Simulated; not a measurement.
# A defect in a wire: AlAs wire along [110], 2 atoms a period, H-terminated, Cu and Cu in place of neighbours As and Al, part 3 of 4

What does the defect do to the conductance?

DFT PBE, plane waves, PAW; relaxation of a wire's period (the session's first sound run).

So far. Step 2 (Relaxing the period): The cell's length comes to 4.211 Å with spin left out. Step 3 (The perfect wire): At the computed energy nearest the Fermi level there are 0 channels a spin; the gap is 3.98 eV.

**4. Relaxing the junction**

This step: DFT PBE, plane waves, PAW; relaxation of a junction in a wire, ends held.

System of this step: AlAs wire along [110], 2 atoms a period, H-terminated, Cu and Cu in place of neighbours As and Al. The cell holds 42 atoms: 28 H, 6 Al, 6 As and 2 Cu. Its edges and angles: a = 10.034 Å, b = 9.364 Å, c = 29.475 Å, α = 90.0°, β = 90.0°, γ = 90.0°. Regions: held atoms, 24 atoms (16 H, 4 Al and 4 As); free atoms, 18 atoms (12 H, 2 Al, 2 As and 2 Cu). Vacuum lies along a and b. The structure's axis is c.

18 atoms at the defect are free to relax, while 24 stay where the perfect wire has them, so that the ends still repeat as a lead. The cutoff is set under the files' recommended one to save time.

Input file input.yaml:

```yaml
crystal:
  lattice:
    - [10.034, 0.0, 0.0]
    - [0.0, 9.364, 0.0]
    - [0.0, 0.0, 29.4754334042]
  atoms:
    - { symbol: H, position: [0.348032422, 0.349565442, 0.0] }
    - { symbol: Al, position: [0.422465885, 0.499989282, 0.0] }
    - { symbol: As, position: [0.561290216, 0.499989282, 0.071428571] }
    - { symbol: H, position: [0.660639932, 0.378137936, 0.071428571] }
    - { symbol: H, position: [0.660639932, 0.621840627, 0.071428571] }
    - { symbol: H, position: [0.348032422, 0.650413122, 0.0] }
    - { symbol: H, position: [0.348032422, 0.349565442, 0.142857143] }
    - { symbol: Al, position: [0.422465885, 0.499989282, 0.142857143] }
    - { symbol: As, position: [0.561290216, 0.499989282, 0.214285714] }
    - { symbol: H, position: [0.660639932, 0.378137936, 0.214285714] }
    - { symbol: H, position: [0.660639932, 0.621840627, 0.214285714] }
    - { symbol: H, position: [0.348032422, 0.650413122, 0.142857143] }
    - { symbol: H, position: [0.348032422, 0.349565442, 0.285714286] }
    - { symbol: Al, position: [0.422465885, 0.499989282, 0.285714286] }
    - { symbol: As, position: [0.561290216, 0.499989282, 0.357142857] }
    - { symbol: H, position: [0.660639932, 0.378137936, 0.357142857] }
    - { symbol: H, position: [0.660639932, 0.621840627, 0.357142857] }
    - { symbol: H, position: [0.348032422, 0.650413122, 0.285714286] }
    - { symbol: H, position: [0.348032422, 0.349565442, 0.428571429] }
    - { symbol: Cu, position: [0.422465885, 0.499989282, 0.428571429] }
    - { symbol: Cu, position: [0.561290216, 0.499989282, 0.5], spin: 0.2 }
    - { symbol: H, position: [0.660639932, 0.378137936, 0.5] }
    - { symbol: H, position: [0.660639932, 0.621840627, 0.5] }
    - { symbol: H, position: [0.348032422, 0.650413122, 0.428571429] }
    - { symbol: H, position: [0.348032422, 0.349565442, 0.571428571] }
    - { symbol: Al, position: [0.422465885, 0.499989282, 0.571428571] }
    - { symbol: As, position: [0.561290216, 0.499989282, 0.642857143] }
    - { symbol: H, position: [0.660639932, 0.378137936, 0.642857143] }
    - { symbol: H, position: [0.660639932, 0.621840627, 0.642857143] }
    - { symbol: H, position: [0.348032422, 0.650413122, 0.571428571] }
    - { symbol: H, position: [0.348032422, 0.349565442, 0.714285714] }
    - { symbol: Al, position: [0.422465885, 0.499989282, 0.714285714] }
    - { symbol: As, position: [0.561290216, 0.499989282, 0.785714286] }
    - { symbol: H, position: [0.660639932, 0.378137936, 0.785714286] }
    - { symbol: H, position: [0.660639932, 0.621840627, 0.785714286] }
    - { symbol: H, position: [0.348032422, 0.650413122, 0.714285714] }
    - { symbol: H, position: [0.348032422, 0.349565442, 0.857142857] }
    - { symbol: Al, position: [0.422465885, 0.499989282, 0.857142857] }
    - { symbol: As, position: [0.561290216, 0.499989282, 0.928571429] }
    - { symbol: H, position: [0.660639932, 0.378137936, 0.928571429] }
    - { symbol: H, position: [0.660639932, 0.621840627, 0.928571429] }
    - { symbol: H, position: [0.348032422, 0.650413122, 0.857142857] }
magnetization:
  spin_polarized: true
kpoints:
  mp_grid: { grid: [1, 1, 1] }
scf:
  occupations: { method: fermi_dirac, width: 0.1 }
hamiltonian:
  xc: pbe
relax:
  constraints:
    - { sites: [0, 1, 2, 3, 4, 5, 6, 7, 8, 9, 10, 11, 30, 31, 32, 33, 34, 35, 36, 37, 38, 39, 40, 41] }
  f_tol: 0.06
  max_steps: 35
basis:
  ecutwfc: "350 eV"
```

Run with:

```
$ dft run input.yaml --threads 4 --pin off --max-ram 16384MiB --backend cpu --events-out ev --progress --plain --runs-dir out
```

Numbers of over 12 decimals in the logs are rounded to 6 here.

Log:

```text
[...]
Crystal: 42 atoms, lattice volume = 2769.464 Å³
Basis set: ecut = 350 eV, 41183 PW (Γ), exchange–correlation on 128×120×360 points (8 copies of the dense FFT grid, shifted against one another)
Bands: 130, of which v1, the nominal top of the filled ones, is band 87 counted from 1 (86 counted from 0)
Symmetry: 2 space group operations
[...]
k-points: 1
[...]
Starting moments: Σ|m| = 0.2 μB on 1 of 42 sites
[...]
SCF iter   1: F=—  HF=-46060.291958 eV  |F-HF|=—  |Δ(HF+E_count)|=         —  Δρ=2.94e-2 (↑2.94e-2 ↓2.79e-2)  dr2=7.74e1  dr2_m=2.49e-2  M=0.034 μB ∫|m|=0.195 μB  β_m=0.30  ethr=3.10e-3  ⟨swp⟩=10.0  Hψ=1514  notcnv=0  defer=8
[...]
spin=Collinear: Resta preconditioning applied to the charge; magnetization (m = ρ↑ − ρ↓) channel mixes plain (no charge-response kernel on spin).
SCF iter   2: F=—  HF=-46056.558916 eV  |F-HF|=—  |Δ(HF+E_count)|=    3.73e0  Δρ=2.13e-2 (↑1.92e-2 ↓2.13e-2)  dr2=4.02e1  dr2_m=6.00e-2  M=0.003 μB ∫|m|=0.018 μB  β_m=0.30  ethr=3.10e-3  ⟨swp⟩=4.0  Hψ=760  notcnv=0  defer=48
[...]
spin=Collinear: LDOS preconditioning applied to the charge; magnetization (m = ρ↑ − ρ↓) channel mixes plain (no charge-response kernel on spin).
SCF iter   3: F=—  HF=-46048.174523 eV  |F-HF|=—  |Δ(HF+E_count)|=    8.38e0  Δρ=7.84e-3 (↑7.29e-3 ↓7.84e-3)  dr2=6.65e0  dr2_m=2.06e-2  M=0.027 μB ∫|m|=0.071 μB  β_m=0.30  ethr=3.10e-3  ⟨swp⟩=3.0  Hψ=570  notcnv=0  defer=62
[...]
SCF iter   7: F=—  HF=-46046.070245 eV  |F-HF|=—  |Δ(HF+E_count)|=   2.30e-3  Δρ=6.09e-4 (↑6.09e-4 ↓4.11e-4)  dr2=2.65e-2  dr2_m=1.87e-3  M=0.014 μB ∫|m|=0.090 μB  β_m=0.30  ethr=3.70e-5  ⟨swp⟩=4.0  Hψ=394  notcnv=0  defer=66
[...]
spin-set hold released at iteration 7 (site moments contracting): the magnetisation degrees of freedom join the quasi-Newton model from the next iteration; the mixer history was flushed
SCF iter   8: F=—  HF=-46046.072015 eV  |F-HF|=—  |Δ(HF+E_count)|=   1.77e-3  Δρ=4.30e-4 (↑4.30e-4 ↓3.23e-4)  dr2=1.33e-2  dr2_m=1.06e-3  M=0.012 μB ∫|m|=0.096 μB  β_m=0.65  ethr=1.52e-5  ⟨swp⟩=1.0  Hψ=260  notcnv=0  defer=66
[...]
SCF iter  27: F=-46046.115480 eV  HF=-46046.115480 eV  |F-HF|=1.21e-7  |Δ(HF+E_count)|=   1.07e-5  Δρ=6.23e-6 (↑5.85e-6 ↓6.23e-6)  dr2=7.84e-7  dr2_m=8.63e-7  M=0.007 μB ∫|m|=1.748 μB  ethr=5.26e-9  ⟨swp⟩=3.5  Hψ=530  notcnv=0
at 5 of the mixer's solves, the last at iteration 17, it left a direction of its history that read negative out of its fit and stepped the other way along it
WARN: the net moment that the starting moments add up to was not kept: the SCF closed with a net magnetisation of 6.7e-3 μB in size, at most 0.1 of the 0.2 μB that the starting moments add up to as vectors. Its absolute magnetisation is 1.8e0 μB, where they sum to 0.2 μB in size (1 site): that figure counts also what cancels out within the cell. The system's net moment may be that small; this SCF shows only that its start led to no larger one. To try another start: change the starting moments (crystal.atoms[].spin, magnetization.per_species, magnetization.initial_magnetization, or on a non-collinear deck that types none of these the spinor_matrix: [rest of the remark cut]
SCF 1 converged in 27 iterations: F = -46046.115480 eV  dr2 = 7.84e-7
[...]
relax step   1: F+E_penalty+E_count = -46046.11547994 eV  Δ(F+E_penalty+E_count) = +0.000e0 eV  max|allowed force component| = 1.229e0 eV/Å  Δτ_max = 0.0000 Å  (27 SCF iters, dr2 threshold 9.00e-5 eV, accepted)
[...]
Starting moments: Σ|m| = 0.2 μB on 1 of 42 sites; this step starts from the density that it was given
[...]
SCF iter  12: F=-46046.629900 eV  HF=-46046.629902 eV  |F-HF|=2.08e-6  |Δ(HF+E_count)|=   5.18e-6  Δρ=6.61e-6 (↑2.82e-6 ↓6.61e-6)  dr2=2.27e-6  dr2_m=2.82e-7  M=-0.013 μB ∫|m|=1.246 μB  ethr=2.00e-9  ⟨swp⟩=1.0  Hψ=664  notcnv=0
the net moment that the starting moments add up to was not kept: the SCF closed with a net magnetisation of 1.3e-2 μB in size, at most 0.1 of the 0.2 μB that the starting moments add up to as vectors. Its absolute magnetisation is 1.3e0 μB, where they sum to 0.2 μB in size (1 site): that figure counts also what cancels out within the cell.
SCF 2 converged in 12 iterations: F = -46046.629900 eV  dr2 = 2.27e-6
relax step   2: F+E_penalty+E_count = -46046.62990009 eV  Δ(F+E_penalty+E_count) = -5.144e-1 eV  max|allowed force component| = 1.065e0 eV/Å  Δτ_max = 0.1948 Å  (12 SCF iters, dr2 threshold 9.44e-5 eV, accepted)
SCF iter   1: F=—  HF=-46047.265946 eV  |F-HF|=—  |Δ(HF+E_count)|=         —  Δρ=2.41e-3 (↑2.41e-3 ↓2.33e-3)  dr2=4.72e-1  dr2_m=2.05e-2  M=-0.004 μB ∫|m|=1.025 μB  β_m=0.30  ethr=1.87e-3  ⟨swp⟩=4.0  Hψ=695  notcnv=0  defer=50
[...]
SCF iter  18: F=-46047.168706 eV  HF=-46047.168706 eV  |F-HF|=1.85e-7  |Δ(HF+E_count)|=   3.04e-6  Δρ=1.76e-6 (↑1.70e-6 ↓1.76e-6)  dr2=1.98e-7  dr2_m=5.68e-9  M=0.000 μB ∫|m|=0.138 μB  ethr=2.23e-9  ⟨swp⟩=1.0  Hψ=791  notcnv=0
[...]
SCF 3 converged in 18 iterations: F = -46047.168706 eV  dr2 = 1.98e-7
relax step   3: F+E_penalty+E_count = -46047.16870559 eV  Δ(F+E_penalty+E_count) = -5.388e-1 eV  max|allowed force component| = 7.207e-1 eV/Å  Δτ_max = 0.1949 Å  (18 SCF iters, dr2 threshold 7.09e-5 eV, accepted)
[... from here on, the SCF cycles and remarks between the steps are left out ...]
relax step   4: F+E_penalty+E_count = -46047.69436186 eV  Δ(F+E_penalty+E_count) = -5.257e-1 eV  max|allowed force component| = 6.983e-1 eV/Å  Δτ_max = 0.1951 Å  (12 SCF iters, dr2 threshold 1.00e-4 eV, accepted)
relax step   5: F+E_penalty+E_count = -46048.29795011 eV  Δ(F+E_penalty+E_count) = -6.036e-1 eV  max|allowed force component| = 8.207e-1 eV/Å  Δτ_max = 0.1949 Å  (9 SCF iters, dr2 threshold 1.00e-4 eV, accepted)
relax step   6: F+E_penalty+E_count = -46048.98158283 eV  Δ(F+E_penalty+E_count) = -6.836e-1 eV  max|allowed force component| = 9.021e-1 eV/Å  Δτ_max = 0.1950 Å  (8 SCF iters, dr2 threshold 1.00e-4 eV, accepted)
relax step   7: F+E_penalty+E_count = -46049.58628401 eV  Δ(F+E_penalty+E_count) = -6.047e-1 eV  max|allowed force component| = 4.886e-1 eV/Å  Δτ_max = 0.1949 Å  (8 SCF iters, dr2 threshold 1.00e-4 eV, accepted)
relax step   8: F+E_penalty+E_count = -46049.90126800 eV  Δ(F+E_penalty+E_count) = -3.150e-1 eV  max|allowed force component| = 4.927e-1 eV/Å  Δτ_max = 0.1997 Å  (6 SCF iters, dr2 threshold 7.00e-5 eV, accepted)
[...]
relax step  16: F+E_penalty+E_count = -46050.98689928 eV  Δ(F+E_penalty+E_count) = -4.742e-2 eV  max|allowed force component| = 1.315e-1 eV/Å  Δτ_max = 0.1959 Å  (7 SCF iters, dr2 threshold 1.61e-5 eV, accepted)
relax step  17: F+E_penalty+E_count = -46051.01401120 eV  Δ(F+E_penalty+E_count) = -2.711e-2 eV  max|allowed force component| = 9.941e-2 eV/Å  Δτ_max = 0.1919 Å  (7 SCF iters, dr2 threshold 1.23e-5 eV, accepted)
relax step  18: F+E_penalty+E_count = -46051.03208003 eV  Δ(F+E_penalty+E_count) = -1.807e-2 eV  max|allowed force component| = 1.387e-1 eV/Å  Δτ_max = 0.1788 Å  (8 SCF iters, dr2 threshold 5.65e-6 eV, accepted)
relax step  19: F+E_penalty+E_count = -46051.04637540 eV  Δ(F+E_penalty+E_count) = -1.430e-2 eV  max|allowed force component| = 7.901e-2 eV/Å  Δτ_max = 0.1423 Å  (7 SCF iters, dr2 threshold 1.10e-5 eV, accepted)
SCF iter   1: F=—  HF=-46051.072703 eV  |F-HF|=—  |Δ(HF+E_count)|=         —  Δρ=1.17e-3 (↑1.17e-3 ↓1.05e-3)  dr2=8.65e-2  dr2_m=8.03e-4  M=0.000 μB ∫|m|=0.001 μB  β_m=0.30  ethr=4.86e-4  ⟨swp⟩=4.0  Hψ=542  notcnv=0  defer=69
[...]
SCF iter   9: F=-46051.053420 eV  HF=-46051.053420 eV  |F-HF|=7.84e-9  |Δ(HF+E_count)|=   1.60e-7  Δρ=2.33e-7 (↑2.33e-7 ↓2.16e-7)  dr2=4.09e-9  dr2_m=6.66e-11  M=0.000 μB ∫|m|=0.000 μB  ethr=5.75e-11  ⟨swp⟩=4.0  Hψ=622  notcnv=0
[...]
SCF 20 converged in 9 iterations: F = -46051.053420 eV  dr2 = 4.09e-9
relax step  20: F+E_penalty+E_count = -46051.05342019 eV  Δ(F+E_penalty+E_count) = -7.045e-3 eV  max|allowed force component| = 3.799e-2 eV/Å  Δτ_max = 0.0891 Å  (9 SCF iters, accepted)
SCF converged after 9 iterations
Magnetization: 0.0000 μB (87.0000 up, 87.0000 down)
Absolute magnetization: 0.0000 μB (∫|ρ↑−ρ↓|, with the PAW one-centre terms)
[...]
Per-site moments (μB) at R_I (Å): [(7.263160569035378e-10, 0.657659), (-2.2377714826301085e-10, 0.657659), (-7.115729281570358e-10, 0.624999), (1.8408895664390714e-9, 0.624999), (1.8408895177345252e-9, 0.624999), (7.263160360884456e-10, 0.657659), (-9.02817310073025e-10, 0.657659), (-5.64256729733951e-11, 0.657659), (2.3423854217119186e-9, 0.624999), (-5.223545897311251e-9, 0.624999), (-5.223545921311418e-9, 0.624999 [...]
Free energy (F): -46051.053420 eV
[...]
Internal energy: -46051.053413 eV  (E = F + TS)
E sigma→0 (E₀):  -46051.053417 eV
Entropy (-TS):   -0.000007 eV (-0.000 meV/atom)
Fermi energy:    -3.274892 eV
[...]
--- Forces (eV/Å), atoms counted from 1 ---
  atom   1  H     -0.00082827    -0.00293933     0.00592685
  atom   2  Al    -0.00202160     0.00000000    -0.02117829
  atom   3  As    -0.01489417    -0.00000000     0.00710028
  atom   4  H      0.00924842    -0.01055793     0.00208718
  atom   5  H      0.00924842     0.01055793     0.00208718
  atom   6  H     -0.00082827     0.00293933     0.00592685
  atom   7  H     -0.00198454    -0.00420824     0.00404301
  atom   8  Al    -0.01114394     0.00000000     0.00357659
  atom   9  As    -0.08240679    -0.00000000     0.09822323
  atom  10  H      0.04581857    -0.00848661    -0.04460700
  atom  11  H      0.04581857     0.00848661    -0.04460700
  atom  12  H     -0.00198454     0.00420824     0.00404301
  atom  13  H      0.00547340     0.01185936    -0.01372837
  atom  14  Al    -0.00992006    -0.00000000     0.03038698
  atom  15  As     0.01470310    -0.00000000    -0.02416397
  atom  16  H      0.00535503     0.00739584     0.00057693
  atom  17  H      0.00535503    -0.00739584     0.00057693
  atom  18  H      0.00547340    -0.01185936    -0.01372837
  atom  19  H     -0.00278417     0.03798957     0.01281371
  atom  20  Cu    -0.02748138    -0.00000000     0.03619940
  atom  21  Cu     0.01389120    -0.00000000    -0.02637406
  atom  22  H      0.01206960     0.02350300    -0.02589126
  atom  23  H      0.01206960    -0.02350300    -0.02589126
  atom  24  H     -0.00278417    -0.03798957     0.01281371
  atom  25  H      0.00237182     0.00613661    -0.00744022
  atom  26  Al     0.00511768     0.00000000     0.01845376
  atom  27  As     0.00287634     0.00000000    -0.00787536
  atom  28  H     -0.00661598    -0.00129198     0.00990125
  atom  29  H     -0.00661598     0.00129198     0.00990125
  atom  30  H      0.00237182    -0.00613661    -0.00744022
  atom  31  H      0.00038525    -0.00760933     0.02973974
  atom  32  Al    -0.05228395     0.00000000    -0.03224552
  atom  33  As     0.01200259    -0.00000000    -0.04045447
  atom  34  H      0.01085738    -0.01063885     0.00608554
  atom  35  H      0.01085738     0.01063885     0.00608554
  atom  36  H      0.00038525     0.00760933     0.02973974
  atom  37  H      0.00166311    -0.00217025     0.00630353
  atom  38  Al    -0.01569487     0.00000000    -0.01922299
  atom  39  As    -0.01398625    -0.00000000     0.00148335
  atom  40  H      0.00956108    -0.01062446     0.00222884
  atom  41  H      0.00956108     0.01062446     0.00222884
  atom  42  H      0.00166311     0.00217025     0.00630353
  max |Σ_I F_I| component: 6.07e-5 eV/Å
--- Relaxed structure (20 steps of the walk, 20 accepted, 0 SCFs on fresh bases) ---
  F+E_penalty+E_count = -46051.05342019 eV   max|allowed force component| = 3.799e-2 eV/Å
  atoms:
    - { symbol: H, position: [0.348032422, 0.349565, 0.0] }
    - { symbol: Al, position: [0.422465885, 0.499989, 0.0] }
    - { symbol: As, position: [0.561290216, 0.499989, 0.071428571] }
    - { symbol: H, position: [0.660640, 0.378138, 0.071428571] }
    - { symbol: H, position: [0.660640, 0.621841, 0.071428571] }
    - { symbol: H, position: [0.348032422, 0.650413, 0.0] }
    - { symbol: H, position: [0.348032422, 0.349565, 0.142857] }
    - { symbol: Al, position: [0.422465885, 0.499989, 0.142857] }
    - { symbol: As, position: [0.561290216, 0.499989, 0.214285714] }
    - { symbol: H, position: [0.660640, 0.378138, 0.214285714] }
    - { symbol: H, position: [0.660640, 0.621841, 0.214285714] }
    - { symbol: H, position: [0.348032422, 0.650413, 0.142857] }
    - { symbol: H, position: [0.374859, 0.349713, 0.296152] }
    - { symbol: Al, position: [0.448747, 0.499989, 0.291308] }
    - { symbol: As, position: [0.632661, 0.499989, 0.349784] }
    - { symbol: H, position: [0.727590, 0.379085, 0.337957] }
    - { symbol: H, position: [0.727590, 0.620894, 0.337957] }
    - { symbol: H, position: [0.374859, 0.650266, 0.296152] }
    - { symbol: H, position: [0.556976, 0.381748, 0.469192] }
    - { symbol: Cu, position: [0.594143, 0.499989, 0.426998] }
    - { symbol: Cu, position: [0.508060, 0.499989, 0.502409] }
    - { symbol: H, position: [0.459209, 0.376623, 0.531598] }
    - { symbol: H, position: [0.459209, 0.623355, 0.531598] }
    - { symbol: H, position: [0.556976, 0.618231, 0.469192] }
    - { symbol: H, position: [0.291369, 0.355074, 0.583476] }
    - { symbol: Al, position: [0.373897, 0.499989, 0.576352] }
    - { symbol: As, position: [0.544135, 0.499989, 0.639505] }
    - { symbol: H, position: [0.642360, 0.378062, 0.634452] }
    - { symbol: H, position: [0.642360, 0.621917, 0.634452] }
    - { symbol: H, position: [0.291369, 0.644904, 0.583476] }
    - { symbol: H, position: [0.348032422, 0.349565, 0.714285714] }
    - { symbol: Al, position: [0.422465885, 0.499989, 0.714285714] }
    - { symbol: As, position: [0.561290216, 0.499989, 0.785714286] }
    - { symbol: H, position: [0.660640, 0.378138, 0.785714286] }
    - { symbol: H, position: [0.660640, 0.621841, 0.785714286] }
    - { symbol: H, position: [0.348032422, 0.650413, 0.714285714] }
    - { symbol: H, position: [0.348032422, 0.349565, 0.857143] }
    - { symbol: Al, position: [0.422465885, 0.499989, 0.857143] }
    - { symbol: As, position: [0.561290216, 0.499989, 0.928571] }
    - { symbol: H, position: [0.660640, 0.378138, 0.928571] }
    - { symbol: H, position: [0.660640, 0.621841, 0.928571] }
    - { symbol: H, position: [0.348032422, 0.650413, 0.857143] }
```

The job ended after 4.5 min (4 threads of Arm Neoverse V1, shared host; peak memory 2.2 GiB; 18 min of CPU time).

The steps of the relaxation:

```
step  energy less that of the first step (eV)  largest force component (eV/Å)
   1                                   0.0000                          1.2288
   2                                  -0.5144                          1.0654
   3                                  -1.0532                          0.7207
   4                                  -1.5789                          0.6983
   5                                  -2.1825                          0.8207
   6                                  -2.8661                          0.9021
   7                                  -3.4708                          0.4886
   8                                  -3.7858                          0.4927
   9                                  -3.9819                          0.2178
  10                                  -4.1643                          0.1682
  11                                  -4.3350                          0.1601
  12                                  -4.5060                          0.2007
  13                                  -4.6379                          0.1441
  14                                  -4.7420                          0.1171
  15                                  -4.8240                          0.1561
  16                                  -4.8714                          0.1315
  17                                  -4.8985                          0.0994
  18                                  -4.9166                          0.1387
  19                                  -4.9309                          0.0790
  20                                  -4.9379                          0.0380
```

The run keeps the 2 symmetry operations that it works with, so distortions that break them were not tested.

The atoms that moved most (Å):

```csv
atom,dx,dy,dz,length
H24,2.097,-0.301,1.197,2.433
H19,2.097,0.301,1.197,2.433
H23,-2.021,0.014,0.931,2.225
H22,-2.021,-0.014,0.931,2.225
Cu20,1.723,0.000,-0.046,1.723
H16,0.672,0.009,-0.566,0.878
H17,0.672,-0.009,-0.566,0.878
As15,0.716,0.000,-0.217,0.748
```

The largest force component on a free atom ends at 0.038 eV/Å, under the limit of 0.06. The first Cu ends nearest to H at 1.71 Å, H at 1.71 Å, As at 2.31 Å and Cu at 2.38 Å. 2 atoms of the wire itself, hydrogen apart, moved by over 0.45 Å, up to 0.75 Å.

(Continued in part 4 of 4.)

[Logs are printed without paths, hosts, clocks, repeated set-up lines and the standing remarks that a program may print on its own settings, such as how far it seeks lower states.]

[Hosts, paths, dates, database ids (printed as entryN), source tags and the programs' standing remarks are cut or masked in the printed files.]
